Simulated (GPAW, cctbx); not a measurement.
# How far are the atoms of ScSn2Pt2 from free atoms?

Question: by how much does bonding change the X-ray structure factors of ScSn2Pt2, how firmly does DFT give the change, and what does a routine refinement make of it?

The cell comes from substitution in a known structure type and wasn't matched to any measured phase. All numbers below are calculated.

## 1. Find the equilibrium geometry

The density hangs on the geometry, so cell and atoms are relaxed first, with the symmetry held. The cutoff is set higher than for the density because stress converges slowly with plane waves.

Settings: GPAW 26.7.0, PBE, 570 eV, 5×5×5 k-points, Fermi–Dirac width 0.1 eV, BFGS to 0.03 eV/Å.

```text
cell
1.0
     4.370000000    0.000000000    0.000000000
     0.000000000    4.370000000    0.000000000
    -2.185000000   -2.185000000    5.105500000
Pt Sn Sc
2 2 1
Direct
0.750000000 0.250000000 0.500000000
0.250000000 0.750000000 0.500000000
0.625800000 0.625800000 0.251600000
0.374200000 0.374200000 0.748400000
0.000000000 0.000000000 0.000000000
```

```console
$ OMP_NUM_THREADS=1 mpirun -n 4 gpaw python run.py > gpaw.log
```

```text
BFGS:    0      -27.088705        2.292127
BFGS:    1      -27.284914        1.984725
BFGS:    2      -27.661211        0.813099
BFGS:    3      -27.705283        0.647764
BFGS:    4      -27.722834        0.311182
BFGS:    5      -27.726579        0.082415
BFGS:    6      -27.726944        0.021587
cell  4.5364 4.5364 6.2480  111.29 111.29 90.00
volume 110.337 A^3, largest force 0.002 eV/A, largest stress 0.16 GPa
```

The cell moved far, while the k-mesh and basis were chosen for the start, so the final shape may be somewhat biased.

After 6 steps the volume has changed by +13.2 % and the energy by -0.638 eV; the largest stress left is 0.16 GPa. It took 2.3 min on 4 cores of Intel(R) Xeon(R) Platinum 8488C (Sapphire Rapids) (shared host), peak memory 1.2 GiB.

Relaxed structure: I4/mmm (no. 139), a = 4.5364 Å, b = 4.5364 Å, c = 10.7234 Å, α = 90.00°, β = 90.00°, γ = 90.00°.

| atom | mult. | x | y | z |
| --- | --- | --- | --- | --- |
| Pt1 | 4 | 1/2 | 0 | 1/4 |
| Sn1 | 4 | 1/2 | 1/2 | 0.1263 |
| Sc1 | 2 | 0 | 0 | 0 |

## 2. The all-electron density

X-rays see the whole electron density, so the PAW density is rebuilt with its core regions. Subtracting spherical free atoms from the same code cancels the cores and leaves the deformation density Δρ, the part due to bonding.

Settings: PBE, 450 eV, 6×6×6 k-points, Fermi–Dirac width 0.1 eV; primitive cell of 5 atoms.

```console
$ OMP_NUM_THREADS=1 mpirun -n 4 gpaw python run.py > gpaw.log
```

```text
|iter:   1|       0s |  -28.397760 | +0.53 |       |
|iter:   2|       1s |  -28.228652 | -1.15 | -1.32 |
|iter:   3|       3s |  -27.759887 | -1.10 | -1.37 |
...
|iter:  12|      15s |  -27.579310c| -6.57 | -5.21c|
|iter:  13|      16s |  -27.579309c| -7.25 | -5.53c|
|iter:  14|      17s |  -27.579309c| -7.92c| -6.21c|
```

```text
gpts.py:43: UserWarning: Initial realspace grid (24,24,32) inconsistent with symmetries.
gpts.py:43: UserWarning: Initial realspace grid (24,24,32) inconsistent with symmetries.
gpts.py:43: UserWarning: Initial realspace grid (24,24,32) inconsistent with symmetries.
gpts.py:43: UserWarning: Initial realspace grid (24,24,32) inconsistent with symmetries.
gpts.py:70: UserWarning: Using symmetrized grid: (32,32,32).
gpts.py:70: UserWarning: Using symmetrized grid: (32,32,32).
gpts.py:70: UserWarning: Using symmetrized grid: (32,32,32).
gpts.py:70: UserWarning: Using symmetrized grid: (32,32,32).
grid (64, 64, 64)  electrons 277.000  moved by bonding 1.060 e
deformation density beyond 0.5 A of the nuclei: max 0.068, min -0.175 e/A^3
atom        x       y       z   Voronoi charge  moment
Pt1    0.7500  0.2500  0.5000     -0.104       0.00
Pt2    0.2500  0.7500  0.5000     -0.104       0.00
Sn3    0.6263  0.6263  0.2526     -0.026       0.00
Sn4    0.3737  0.3737  0.7474     -0.026       0.00
Sc5    0.0000  0.0000  0.0000      0.260       0.00
mean inner potential of superposed free atoms 22.668 V
total magnetic moment 0.000 muB
```

Deformation density in a plane through the shortest contact of the Pt atom at the origin, in 0.01 e/Å³ (clipped at ±99); x from -1.6 to 4.2 Å, y from 2.4 down to -2.4 Å:

```text
 -4  -2   .   .  -4   1   6  -1 -10   .   .  -8  -2   1   0  -2
 -2  -5  -2  -3  -5   1   4   0  -1 -11 -12  -2   1   2   0  -1
  0  -1  -2   0   2   3   3   2   0   1   2   4   3   2   1   0
  2   2   4   6   5   3   3   3   3   5   6   4   2   1   1   1
  2   2   2   0  -3   0   0   3   3   0  -3  -4  -4  -1   1   1
  1   1  -3 -11   .   0  -1   4   3  -5  -1   .  -3  -4   0   1
  1  -1  -6   .   .   .  -7   5   4  -4   .   .   .  -4  -1   0
  1   0  -3  -2   . -11  -2   4   3  -4  -1   .  -2  -4   0   0
  2   2   0  -1  -5  -5  -1   3   2  -1  -5  -4  -4  -1   0   0
  2   3   3   1  -1   0   1   2   2   1   0  -1  -1   0   0   0
 -2   1   2   2   1   1   1   1   1   1   1   1   0   0   0  -1
 -1  -2   0   1   0  -1  -1  -1   0   0   0   0   0   0  -1  -2
  .  -7  -2   1   0  -2  -3  -3  -2  -1  -1  -1   0   0  -1  -2
```

Atoms in or within 0.15 Å of the plane: Pt (0.0, 0.0), Sn (2.6, 0.0) Å. Dots mark points within about 0.45 Å of a nucleus; large values next to them are atomic features.

Pt gains most (-0.10 e) and Sc loses most (+0.26 e), as electronegativity suggests. Along the shortest contact from the Pt atom at the map's origin, Pt–Sn at 2.63 Å, Δρ is +0.06 e/Å³ at the midpoint: a modest build-up. At the midpoints of other shortest contacts it is +0.07 (Sn–Sn, 2.71 Å) and +0.03 (Pt–Pt, 3.21 Å) e/Å³. Point values carry grid noise of about 0.01 e/Å³. The run needed 14 iterations, 29 s.

## 3. From the density to structure factors

The Fourier components of Δρ, added to those of the free atoms, give the static X-ray structure factors; the Mott–Bethe relation turns them into the Fourier components V of the potential that fast electrons feel.

```text
static structure factors of the conventional cell: F in electrons, V (Mott-Bethe) in volts
   h  k  l      d  |F| table  |F| free   |F| DFT   change   |V| free  |V| DFT  change %
   0  0  2  5.3617   264.200   263.874   264.142    0.268     5.639    5.479     -2.8
   1  0  1  4.1779    91.399    91.405    91.579    0.174     2.479    2.416     -2.5
   1  1  0  3.2077    74.746    74.517    74.712    0.195     0.965    1.007      4.3
   1  0  3  2.8076   152.124   152.083   151.799   -0.284     5.700    5.746      0.8
   1  1  2  2.7527   299.686   299.461   299.044   -0.417     8.061    8.127      0.8
   0  0  4  2.6808   136.247   136.014   135.446   -0.568     2.701    2.786      3.1
   2  0  0  2.2682   444.146   443.893   442.956   -0.938    11.766   11.866      0.9
   2  0  2  2.0890   227.097   226.947   226.202   -0.744     4.203    4.270      1.6
   1  1  4  2.0570   374.912   374.699   373.810   -0.889     8.366    8.444      0.9
   2  1  1  1.9934    77.525    77.518    77.394   -0.124     1.711    1.721      0.6
   1  0  5  1.9389   127.332   127.257   126.987   -0.270     3.918    3.939      0.5
   0  0  6  1.7872   207.328   207.079   206.475   -0.604     3.514    3.555      1.1
   2  1  3  1.7644   129.026   128.954   128.765   -0.189     3.746    3.759      0.3
   2  0  4  1.7316   121.686   121.481   121.303   -0.178     2.032    2.043      0.5
```

The largest X-ray change is -0.94 e on 200, 0.2 % of |F|. For electrons V goes as (Z − F)/g², so a change of F counts against Z − F, which is small at low angle and wherever the atoms' terms cancel: |V| of 110 moves by +4.3 % (0.96 to 1.01 V) against +0.3 % in |F|. The last three rows still change by up to 0.60 e; the table stops while the angles are still low. The tabulated Hartree–Fock atoms differ from the free DFT atoms by up to 0.33 e, so the choice of reference atom matters too.

## 4. Which functional?

The same geometry is run with other functionals, to see whether the bonding signal is larger than the spread between approximations. Free atoms are LDA for LDA and PBE otherwise; meta-GGAs and hybrids keep PBE cores. Any other changed setting is in the row's label.

| run | ΔF 200 (e) | ΔF 114 (e) | ΔF 202 (e) | q(Pt) (e) | moved (e) | time |
| --- | --- | --- | --- | --- | --- | --- |
| PBE | -0.938 | -0.889 | -0.744 | -0.104 | 1.060 | 29 s |
| LDA | -0.926 | -0.898 | -0.744 | -0.106 | 1.038 | 27 s |
| r2SCAN | -0.907 | -0.833 | -0.670 | -0.143 | 1.101 | 64 s |

At the base's settings ΔF(200) spans -0.938 to -0.907 e, a spread of 3 % of the PBE value; over the three listed reflections the spread is at most 10 %, so sign and size hold across the functionals. Times are from shared hosts.

## 5. What a spherical-atom refinement makes of it

Routine crystallography fits spherical atoms. To see the bias, intensities are simulated from tabulated atoms plus the DFT change ΔF, so that bonding alone can misfit (7206 reflections of the full sphere, merged to the counts below, to 0.4 Å, 1 % proportional noise plus counting noise, assumed isotropic U as listed, Δρ smeared by the mean U) and refined with cctbx over different ranges.

```csv
range,data,R1,GooF,U Pt1 (true 0.0046),U Sn1 (true 0.0055),U Sc1 (true 0.0075),largest shift (Å),"Δρ max, min (e/Å³)"
all data,572,0.0034,0.94,0.0046,0.0055,0.0075,0.0000,"0.67, -0.52"
"low resolution, d > 0.84",77,0.0023,0.91,0.0046,0.0054,0.0075,0.0000,"0.35, -0.22"
"high order, d < 0.75",468,0.0039,0.94,0.0046,0.0055,0.0075,0.0000,"0.68, -0.47"
"occupancies free, d > 0.7",126,0.0024,0.91,0.0046,0.0055,0.0074,0.0000,"0.37, -0.27"
```

With all data GooF is 0.94, so at this noise the bonding hardly shows; the top residual peak lies 1.94 Å from Sn and 2.07 Å from Sc. No U is off by more than 3 s.u. at low resolution. With Pt1 held at 1 and the scale free, the other occupancies refine to Sn1 0.999(0.001) and Sc1 0.996(0.003), within three s.u. of full.

## 6. Answer

Bonding moves 1.06 e in the primitive cell of ScSn2Pt2 and changes the structure factors of the conventional cell in the table above by at most 0.94 e (200, 0.2 %), and among reflections above 2 % of the strongest by up to 0.4 % (004). The shortest bond, Pt–Sn, has Δρ = +0.06 e/Å³ at its midpoint. At the base's settings ΔF(200) spans -0.938 to -0.907 e, a spread of 3 % of the PBE value; over the three listed reflections the spread is at most 10 %, so sign and size hold across the functionals. With all data GooF is 0.94, so at this noise the bonding hardly shows. Limits: static density, frozen cores, no spin–orbit coupling.

[Outputs are excerpts: Python notices, other lines and further rows are left out; steps that failed or that the build refused (PBEsol, TPSS) are not shown.]

[Logs are printed without paths, hosts, clocks, repeated set-up lines and the standing remarks that a program may print on its own settings, such as how far it seeks lower states.]
